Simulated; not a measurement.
## Simulated STM of Pt(111)-(√3×√3)R30°-C, hcp site

Aim: Tersoff-Hamann images and vacuum spectra of Pt(111)-(√3×√3)R30°-C, hcp site.

Calculated with an electronic-structure code; plane-wave DFT, PBE, built-in PAW, in the first sound run; inputs show where later runs differ.

### Step 1. The structure

The cell holds 13 atoms: 12 Pt and 1 C. Its edges and angles: a = 4.801 Å, b = 4.801 Å, c = 25.243 Å, α = 90.0°, β = 90.0°, γ = 60.0°. Vacuum lies along c.

### Step 2. Relaxation

The structure is relaxed first, because levels and dipoles at a surface follow the positions of the outer atoms.

Input file input.yaml:

```yaml
crystal:
  lattice:
    - [4.8009998959, 0.0, 0.0]
    - [2.4004999479, 4.1577878734, 0.0]
    - [0.0, 0.0, 25.243292953]
  atoms:
    - { symbol: Pt, position: [0.0, 0.0, 0.3367231057] }
    - { symbol: Pt, position: [0.33333333, 0.33333333, 0.3367231057] }
    - { symbol: Pt, position: [0.66666667, 0.66666667, 0.3367231057] }
    - { symbol: Pt, position: [0.0, 0.66666667, 0.4263791208] }
    - { symbol: Pt, position: [0.33333333, 0.0, 0.4263791208] }
    - { symbol: Pt, position: [0.66666667, 0.33333333, 0.4263791208] }
    - { symbol: Pt, position: [0.0, 0.33333333, 0.5160351359] }
    - { symbol: Pt, position: [0.33333333, 0.66666667, 0.5160351359] }
    - { symbol: Pt, position: [0.66666667, 0.0, 0.5160351359] }
    - { symbol: Pt, position: [0.0, 0.0, 0.6056911511] }
    - { symbol: Pt, position: [0.33333333, 0.33333333, 0.6056911511] }
    - { symbol: Pt, position: [0.66666667, 0.66666667, 0.6056911511] }
    - { symbol: C, position: [0.6666666667, 1.0, 0.6632768943] }
kpoints:
  mp_grid: { grid: [7, 7, 1] }
hamiltonian:
  xc: pbe
scf:
  occupations: { method: fermi_dirac, width: 0.1 }
  convergence: { dr2_threshold: 1.0e-08 }
efield:
  axis: 3
  dipole_correction: true
  ramp_position: 0.97
  ramp_width: 0.06
relax:
  f_tol: 0.015
  max_steps: 90
  constraints: [{ sites: [0, 1, 2, 3, 4, 5] }]
output:
  write_potential: true
  write_density: true
  volumetric_format: npy
```

The run is started by

```
$ dft run input.yaml --threads 4 --pin off --max-ram 6144MiB --backend cpu --events-out ev --progress --plain --runs-dir out
```

Numbers of over 12 decimals in the logs are rounded to 6 here.

What it wrote:

```text
Engine: dft, aarch64-unknown-linux-gnu
Pseudopotentials: kind: paw
Pseudopotential: Pt, paw, valence charge 18, recommended cutoff 420 eV (normal), Pt.paw
Pseudopotential: C, paw, valence charge 4, recommended cutoff 420 eV (normal), C.paw
Functional definition: PBE
  parameter kappa = 0.804
  parameter beta = 0.066725
  exchange = pbe_x(kappa = kappa, mu = beta*pi^2/3)
  correlation = pbe_c(beta = beta)
Crystal: 13 atoms, lattice volume = 503.895 Å³
Basis set: ecut = 420 eV, 9757 PW (Γ), exchange–correlation on 72×72×360 points (8 copies of the dense FFT grid, shifted against one another)
Bands: 132, of which v1, the nominal top of the filled ones, is band 110 counted from 1 (109 counted from 0)
Symmetry: 6 space group operations
Space group: P31m (ITA 157), of the structure as read, at distance tolerance 8.0e-5 Å
k-points: 8 of 49 (time reversal used)
Non-local potential: Pt, projectors of the file, l = 0: 3, l = 1: 2, l = 2: 2, l = 3: 1
Non-local potential: C, projectors of the file, l = 0: 2, l = 1: 2, l = 2: 1
PAW form: soft (Blöchl's): semilocal exchange-correlation on the pseudo side does not see the compensation charge
PAW one-centre angular grid: Pt, 590 points (default); XC on 64 Gauss nodes
PAW one-centre angular grid: C, 110 points (default); XC on 64 Gauss nodes
Initial density: superposition of atomic densities (neutral atoms: chi_scale 0, normalization atom), corrected by the library's trained network
Initial wavefunctions: pseudopotential atomic-orbital guess
Functional: x = pbe(κ = 0.804, μ = 0.219515), c = pbe(β = 0.066725)
SCF iter   1: F=—  HF=-150521.749747 eV  |F-HF|=—  |Δ(HF+E_count)|=         —  Δρ=8.17e-3  dr2=1.58e0  ethr=1.77e-3  p=-0.098 e·Å  D=-3.52e-2 V/Å  ΔV_dip=0.89 eV  dr2_dipole=1.75e-1  V_vac-E_F(+/−)=6.12/5.23 eV  ⟨swp⟩=7.5  Hψ=4536  notcnv=0  defer=41
efield: sawtooth ramp at fractional position 0.9700 (set: `efield.ramp_position`, or a place that a band, a saddle search or an elastic batch's reference lends), width 0.0600; the density the first Hamiltonian is built on has a dipole p = -0.098 e·Å; the dipole correction subtracts the counter field D = -3.52e-2 V/Å, which shifts the + side's vacuum level by +0.89 eV against the − side's; the planar-averaged density in the ramp window peaks in size at 1.6e-5 e/Å³
preconditioner: auto → LDOS  [metal: Δε(μ)=0.022 eV  Ē_g=7.434 eV  σ=0.100 eV  W_gap=0.06  n_scr=108 (ndim 8)  ℏωp=18.4 eV  f_vac=0.575  D(μ)=19.07/eV (n_scr^D=122)  β→1.0]
SCF iter   2: F=—  HF=-150521.712830 eV  |F-HF|=—  |Δ(HF+E_count)|=   3.69e-2  Δρ=4.17e-3  dr2=2.11e-1  ethr=7.16e-4  p=-0.044 e·Å  D=-1.59e-2 V/Å  ΔV_dip=0.40 eV  dr2_dipole=1.32e-3  V_vac-E_F(+/−)=6.08/5.68 eV  ⟨swp⟩=2.1  Hψ=1271  notcnv=0  defer=71
SCF iter   3: F=—  HF=-150521.704348 eV  |F-HF|=—  |Δ(HF+E_count)|=   8.48e-3  Δρ=2.40e-3  dr2=9.68e-2  ethr=9.61e-5  p=-0.061 e·Å  D=-2.18e-2 V/Å  ΔV_dip=0.55 eV  dr2_dipole=2.05e-2  V_vac-E_F(+/−)=6.16/5.61 eV  ⟨swp⟩=2.0  Hψ=1581  notcnv=0  defer=71
SCF iter   4: F=—  HF=-150521.694447 eV  |F-HF|=—  |Δ(HF+E_count)|=   9.90e-3  Δρ=7.23e-4  dr2=9.66e-3  ethr=4.40e-5  p=-0.048 e·Å  D=-1.72e-2 V/Å  ΔV_dip=0.43 eV  dr2_dipole=1.05e-7  V_vac-E_F(+/−)=6.13/5.70 eV  ⟨swp⟩=2.0  Hψ=1494  notcnv=0  defer=71
SCF iter   5: F=—  HF=-150521.693500 eV  |F-HF|=—  |Δ(HF+E_count)|=   9.47e-4  Δρ=2.65e-4  dr2=5.73e-4  ethr=4.39e-6  p=-0.050 e·Å  D=-1.78e-2 V/Å  ΔV_dip=0.45 eV  dr2_dipole=1.20e-5  V_vac-E_F(+/−)=6.14/5.69 eV  ⟨swp⟩=2.0  Hψ=1489  notcnv=0  defer=71
SCF iter   6: F=—  HF=-150521.693512 eV  |F-HF|=—  |Δ(HF+E_count)|=   1.21e-5  Δρ=1.26e-4  dr2=1.66e-4  ethr=2.60e-7  p=-0.050 e·Å  D=-1.80e-2 V/Å  ΔV_dip=0.46 eV  dr2_dipole=3.77e-6  V_vac-E_F(+/−)=6.14/5.68 eV  ⟨swp⟩=2.4  Hψ=1611  notcnv=0  defer=71
SCF iter   7: F=—  HF=-150521.693510 eV  |F-HF|=—  |Δ(HF+E_count)|=   2.45e-6  Δρ=6.94e-5  dr2=6.26e-5  ethr=7.55e-8  p=-0.051 e·Å  D=-1.82e-2 V/Å  ΔV_dip=0.46 eV  dr2_dipole=6.65e-9  V_vac-E_F(+/−)=6.14/5.68 eV  ⟨swp⟩=2.0  Hψ=1447  notcnv=0  defer=71
SCF iter   8: F=—  HF=-150521.693490 eV  |F-HF|=—  |Δ(HF+E_count)|=   1.98e-5  Δρ=3.46e-5  dr2=1.80e-5  ethr=2.85e-8  p=-0.051 e·Å  D=-1.82e-2 V/Å  ΔV_dip=0.46 eV  dr2_dipole=1.89e-7  V_vac-E_F(+/−)=6.14/5.68 eV  ⟨swp⟩=2.4  Hψ=1481  notcnv=0  defer=71
SCF iter   9: F=—  HF=-150521.693054 eV  |F-HF|=—  |Δ(HF+E_count)|=   4.37e-4  Δρ=1.26e-5  dr2=1.65e-6  ethr=8.18e-9  p=-0.051 e·Å  D=-1.82e-2 V/Å  ΔV_dip=0.46 eV  dr2_dipole=2.07e-8  V_vac-E_F(+/−)=6.14/5.68 eV  ⟨swp⟩=2.4  Hψ=1512  notcnv=0  defer=71
SCF iter  10: F=—  HF=-150521.693054 eV  |F-HF|=—  |Δ(HF+E_count)|=   5.35e-7  Δρ=4.04e-6  dr2=1.69e-7  ethr=7.50e-10  p=-0.051 e·Å  D=-1.82e-2 V/Å  ΔV_dip=0.46 eV  dr2_dipole=1.33e-8  V_vac-E_F(+/−)=6.14/5.68 eV  ⟨swp⟩=2.0  Hψ=1476  notcnv=0  defer=71
SCF iter  11: F=—  HF=-150521.693054 eV  |F-HF|=—  |Δ(HF+E_count)|=   1.73e-7  Δρ=1.65e-6  dr2=2.77e-8  ethr=7.70e-11  p=-0.051 e·Å  D=-1.82e-2 V/Å  ΔV_dip=0.46 eV  dr2_dipole=2.75e-9  V_vac-E_F(+/−)=6.14/5.68 eV  ⟨swp⟩=2.2  Hψ=1549  notcnv=0  defer=71
SCF iter  12: F=-150521.693054 eV  HF=-150521.693054 eV  |F-HF|=6.52e-9  |Δ(HF+E_count)|=   4.64e-8  Δρ=8.05e-7  dr2=8.37e-9  ethr=4.55e-12  p=-0.051 e·Å  D=-1.82e-2 V/Å  ΔV_dip=0.46 eV  dr2_dipole=3.85e-10  V_vac-E_F(+/−)=6.14/5.68 eV  ⟨swp⟩=9.4  Hψ=7068  notcnv=0
SCF 1 converged in 12 iterations: F = -150521.693054 eV  dr2 = 8.37e-9
  greatest PAW one-centre occupation: 1.000 electrons in one spin orbital (limit 2), on the Pt atom at site 7 (counted from 0), in its partial waves of l = 0
relax step   1: F+E_penalty+E_count = -150521.69305435 eV  Δ(F+E_penalty+E_count) = +0.000e0 eV  max|allowed force component| = 3.635e0 eV/Å  Δτ_max = 0.0000 Å  (12 SCF iters, accepted)
Initial density: handed on by an earlier stage of this run
Initial wavefunctions: those handed on with the density
iter 1 solved again at ethr=2.26e-4 eV; its pass at ethr=3.10e-3 eV (dr2=4.97e-1 eV) is discarded
SCF iter   1: F=—  HF=-150522.658318 eV  |F-HF|=—  |Δ(HF+E_count)|=         —  Δρ=1.25e-2  dr2=5.04e-1  ethr=2.26e-4  p=-0.051 e·Å  D=-1.82e-2 V/Å  ΔV_dip=0.46 eV  dr2_dipole=7.66e-4  V_vac-E_F(+/−)=6.15/5.69 eV  ⟨swp⟩=2.0  Hψ=4155  notcnv=0  defer=62
[...]
relax step   3: F+E_penalty+E_count = -150522.70468041 eV  Δ(F+E_penalty+E_count) = -1.545e-1 eV  max|allowed force component| = 9.074e-1 eV/Å  Δτ_max = 0.1927 Å  (11 SCF iters, accepted)
[...]
relax step   4: F+E_penalty+E_count = -150522.73918728 eV  Δ(F+E_penalty+E_count) = -3.451e-2 eV  max|allowed force component| = 2.470e-1 eV/Å  Δτ_max = 0.0411 Å  (10 SCF iters, accepted)
[...]
relax step   5: F+E_penalty+E_count = -150522.74578198 eV  Δ(F+E_penalty+E_count) = -6.595e-3 eV  max|allowed force component| = 1.816e-2 eV/Å  Δτ_max = 0.0197 Å  (9 SCF iters, accepted)
SCF iter   1: F=—  HF=-150522.746323 eV  |F-HF|=—  |Δ(HF+E_count)|=         —  Δρ=1.39e-4  dr2=7.40e-5  ethr=3.41e-7  p=-0.006 e·Å  D=-2.08e-3 V/Å  ΔV_dip=0.05 eV  dr2_dipole=1.22e-5  V_vac-E_F(+/−)=5.75/5.69 eV  ⟨swp⟩=2.5  Hψ=1856  notcnv=0  defer=69
efield: sawtooth ramp at fractional position 0.9700 (set: `efield.ramp_position`, or a place that a band, a saddle search or an elastic batch's reference lends), width 0.0600; the density the first Hamiltonian is built on has a dipole p = -0.006 e·Å; the dipole correction subtracts the counter field D = -2.08e-3 V/Å, which shifts the + side's vacuum level by +0.05 eV against the − side's; the planar-averaged density in the ramp window peaks in size at 2.5e-6 e/Å³
preconditioner: auto → LDOS  [metal: Δε(μ)=0.037 eV  Ē_g=7.527 eV  σ=0.100 eV  W_gap=0.09  n_scr=108 (ndim 8)  ℏωp=18.4 eV  f_vac=0.573  D(μ)=18.28/eV (n_scr^D=122)  β→1.0]
SCF iter   2: F=—  HF=-150522.746296 eV  |F-HF|=—  |Δ(HF+E_count)|=   2.68e-5  Δρ=6.39e-5  dr2=5.64e-5  ethr=3.36e-8  p=-0.006 e·Å  D=-2.13e-3 V/Å  ΔV_dip=0.05 eV  dr2_dipole=5.66e-6  V_vac-E_F(+/−)=5.75/5.69 eV  ⟨swp⟩=3.0  Hψ=2291  notcnv=0  defer=69
SCF iter   3: F=—  HF=-150522.746284 eV  |F-HF|=—  |Δ(HF+E_count)|=   1.19e-5  Δρ=2.59e-5  dr2=8.99e-6  ethr=2.56e-8  p=-0.006 e·Å  D=-2.17e-3 V/Å  ΔV_dip=0.05 eV  dr2_dipole=5.70e-8  V_vac-E_F(+/−)=5.75/5.69 eV  ⟨swp⟩=2.1  Hψ=1766  notcnv=0  defer=69
SCF iter   4: F=—  HF=-150522.745816 eV  |F-HF|=—  |Δ(HF+E_count)|=   4.68e-4  Δρ=6.91e-6  dr2=4.15e-7  ethr=4.08e-9  p=-0.006 e·Å  D=-2.15e-3 V/Å  ΔV_dip=0.05 eV  dr2_dipole=2.62e-10  V_vac-E_F(+/−)=5.75/5.69 eV  ⟨swp⟩=2.6  Hψ=1656  notcnv=0  defer=69
SCF iter   5: F=—  HF=-150522.745816 eV  |F-HF|=—  |Δ(HF+E_count)|=   9.23e-8  Δρ=3.31e-6  dr2=1.47e-7  ethr=1.89e-10  p=-0.006 e·Å  D=-2.14e-3 V/Å  ΔV_dip=0.05 eV  dr2_dipole=2.54e-9  V_vac-E_F(+/−)=5.75/5.69 eV  ⟨swp⟩=2.6  Hψ=1815  notcnv=0  defer=69
SCF iter   6: F=—  HF=-150522.745816 eV  |F-HF|=—  |Δ(HF+E_count)|=   4.86e-8  Δρ=1.89e-6  dr2=4.17e-8  ethr=6.68e-11  p=-0.006 e·Å  D=-2.14e-3 V/Å  ΔV_dip=0.05 eV  dr2_dipole=2.05e-11  V_vac-E_F(+/−)=5.75/5.69 eV  ⟨swp⟩=2.1  Hψ=1416  notcnv=0  defer=69
SCF iter   7: F=-150522.745816 eV  HF=-150522.745816 eV  |F-HF|=7.36e-9  |Δ(HF+E_count)|=   1.66e-8  Δρ=8.37e-7  dr2=8.31e-9  ethr=4.55e-12  p=-0.006 e·Å  D=-2.14e-3 V/Å  ΔV_dip=0.05 eV  dr2_dipole=2.57e-10  V_vac-E_F(+/−)=5.75/5.69 eV  ⟨swp⟩=8.1  Hψ=7301  notcnv=0
SCF 6 converged in 7 iterations: F = -150522.745816 eV  dr2 = 8.31e-9
  greatest PAW one-centre occupation: 1.000 electrons in one spin orbital (limit 2), on the Pt atom at site 10 (counted from 0), in its partial waves of l = 0
relax step   6: F+E_penalty+E_count = -150522.74581614 eV  Δ(F+E_penalty+E_count) = -3.416e-5 eV  max|allowed force component| = 2.788e-3 eV/Å  Δτ_max = 0.0028 Å  (7 SCF iters, accepted)
NSCF: frozen V_eff on 8 k-points
the band table was solved once a step of the walk had ended and its energy, with any forces and stress, was formed, with the checks that follow a solve (5533 applications of the Hamiltonian). They found nothing against the state; the energy, forces and stress were not computed again (output.eigenvalues in the input reference)
WARN: The output density's exchange-correlation potential varies sharply where the density is thin. Do not read a vacuum level from v_tot or v_xc, or from such a field of the output density. On a cell that repeats whose density bears no net charge and no dipole along the vacuum's axis use v_es (v_loc + v_h of the components); under efield.dipole_correction with no amplitude use v_es + v_field, which holds any externa [...]
SCF converged after 7 iterations
Free energy (F): -150522.745816 eV
Harris-Foulkes:  -150522.745816 eV  (|F-HF|=7.36e-9)
Internal energy: -150522.153528 eV  (E = F + TS)
E sigma→0 (E₀):  -150522.449672 eV
Entropy (-TS):   -0.592289 eV (-45.561 meV/atom)
Fermi energy:    4.938623 eV
Dipole field:    D = -0.002128 V/Å  (p = -0.005925 e·Å, saw-weighted, corrected)
Work function:   Φ+ = 5.7485 eV   Φ− = 5.6948 eV
Levels:          The Fermi level and band energies are counted from a zero that moves with the ramp; work functions are not
--- Per-component energies (eV) ---
  E_band       = -5491.161518
  E_kinetic    = 7730.194156
  E_local      = -386437.380617  (includes V_loc(G=0)·N_el)
  E_nonlocal   = 2427.353177
  E_hartree    = 188971.232548
  E_xc         = -3183.312238
  E_vxc        = -3684.961750  (∫ρ·V_xc dr)
  E_paw        = -113546.954933  (= ΣΔE_a)
  E_vpaw       = -3468.564447  (= ΣTr[D̂ρ^β])
  E_aug_tail   = 0.002433  (compensation charges beyond the density's cutoff)
  E_efield     = 0.000006  (sawtooth field / dipole correction)
  E_vefield    = -0.267867  (∫n·V_field dr)
  E_ewald      = 153516.711941
  E_smearing   = -0.592289  (= −TS)
  E_closure    = 0.000000  (closes the sum)
  Σ components = -150522.745816   (vs F -150522.745816, Δ=0.00e0)
--- Forces (eV/Å), atoms counted from 1 ---
  atom   1  Pt     0.03924629     0.00000000    -0.53028928
  atom   2  Pt    -0.01962314     0.03398828    -0.53028928
  atom   3  Pt    -0.01962314    -0.03398828    -0.53028928
  atom   4  Pt     0.03201449    -0.05545073     0.53027236
  atom   5  Pt    -0.06402898    -0.00000000     0.53027236
  atom   6  Pt     0.03201449     0.05545073     0.53027236
  atom   7  Pt     0.00000000     0.00000000     0.00170680
  atom   8  Pt    -0.00000000     0.00000000     0.00170680
  atom   9  Pt     0.00000000    -0.00000000    -0.00188157
  atom  10  Pt     0.00214860     0.00000000    -0.00142243
  atom  11  Pt    -0.00107430     0.00186075    -0.00142243
  atom  12  Pt    -0.00107430    -0.00186075    -0.00142243
  atom  13  C     -0.00000000    -0.00000000     0.00278840
  max |Σ_I F_I| component: 2.37e-6 eV/Å
--- Band table (eV; the first three rows and the last of 8) ---
  k-point 0: bands = [... 106 lower, 4.5271, 4.5420, 4.6489, 4.6489, 4.8317, 4.8317, 4.9846, 6.2451, ... 18 higher]
  k-point 1: bands = [... 106 lower, 4.5327, 4.5459, 4.6832, 4.8551, 4.8974, 5.0036, 5.8081, 6.1871, ... 18 higher]
  k-point 2: bands = [... 106 lower, 4.6410, 4.6903, 4.7919, 5.0584, 5.1702, 5.1900, 5.6179, 6.4562, ... 18 higher]
  k-point 7: bands = [... 106 lower, 4.3727, 4.5838, 4.6575, 4.6600, 4.8240, 4.8665, 4.9198, 4.9817, ... 18 higher]
--- Relaxed structure (6 steps of the walk, 6 accepted, 0 SCFs on fresh bases) ---
  F+E_penalty+E_count = -150522.74581614 eV   max|allowed force component| = 2.788e-3 eV/Å
  atoms:
    - { symbol: Pt, position: [-1.6666667277056908e-9, 0, 0.3367231057] }
    - { symbol: Pt, position: [0.333333, 0.333333, 0.3367231057] }
    - { symbol: Pt, position: [0.666667, 0.666667, 0.3367231057] }
    - { symbol: Pt, position: [-5.551115123125783e-17, 0.666667, 0.4263791208] }
    - { symbol: Pt, position: [0.333333, 0.0, 0.4263791208] }
    - { symbol: Pt, position: [0.666667, 0.333333, 0.4263791208] }
    - { symbol: Pt, position: [-5.551115123125783e-17, 0.333333, 0.519947] }
    - { symbol: Pt, position: [0.333333, 0.666667, 0.519947] }
    - { symbol: Pt, position: [0.666667, 0, 0.516409] }
    - { symbol: Pt, position: [0.00440221, 1.6045506621539045e-18, 0.614283] }
    - { symbol: Pt, position: [0.328931, 0.337736, 0.614283] }
    - { symbol: Pt, position: [0.666667, 0.662264, 0.614283] }
    - { symbol: C, position: [0.666667, 1.0, 0.655155] }
```

The job ended after 2.9 min (4 threads of Arm Neoverse N1, shared host; peak memory 1.6 GiB; 11 min of CPU time).

The steps of the relaxation:

| step | energy less that of the first step (eV) | largest force component (eV/Å) |
| --- | --- | --- |
| 1 | 0.0000 | 3.6348 |
| 2 | -0.8572 | 2.0386 |
| 3 | -1.0116 | 0.9074 |
| 4 | -1.0461 | 0.2470 |
| 5 | -1.0527 | 0.0182 |
| 6 | -1.0528 | 0.0028 |

Forces are held to the 6 operations that the run works with; a distortion that breaks them can't arise in this run.

The atoms that moved most (Å):

| atom | dx | dy | dz | length |
| --- | --- | --- | --- | --- |
| Pt12 | -0.011 | -0.018 | 0.217 | 0.218 |
| Pt11 | -0.011 | 0.018 | 0.217 | 0.218 |
| Pt10 | 0.021 | 0.000 | 0.217 | 0.218 |
| C13 | 0.000 | 0.000 | -0.205 | 0.205 |
| Pt7 | 0.000 | 0.000 | 0.099 | 0.099 |
| Pt8 | 0.000 | 0.000 | 0.099 | 0.099 |
| Pt9 | 0.000 | 0.000 | 0.009 | 0.009 |

Numbers from this step:

```yaml
energy_at_zero_smearing: -150522.4497 eV
work_function_upper_face: 5.748 eV
work_function_lower_face: 5.695 eV
dipole_along_the_normal: -0.005925 e·Å
step_between_the_vacuum_levels: 0.05371 eV
```

The relaxation took 6 steps and lowered the energy by 1.1 eV; the largest force on the free atoms ends at 0.0028 eV/Å.

The work function of the upper face is 5.75 eV.

[end of part 1 of 3]

[Logs are printed without paths, hosts, clocks, repeated set-up lines and the standing remarks that a program may print on its own settings, such as how far it seeks lower states.]

[Hosts, paths, dates, database ids (printed as entryN), source tags and the programs' standing remarks are cut or masked in the printed files.]
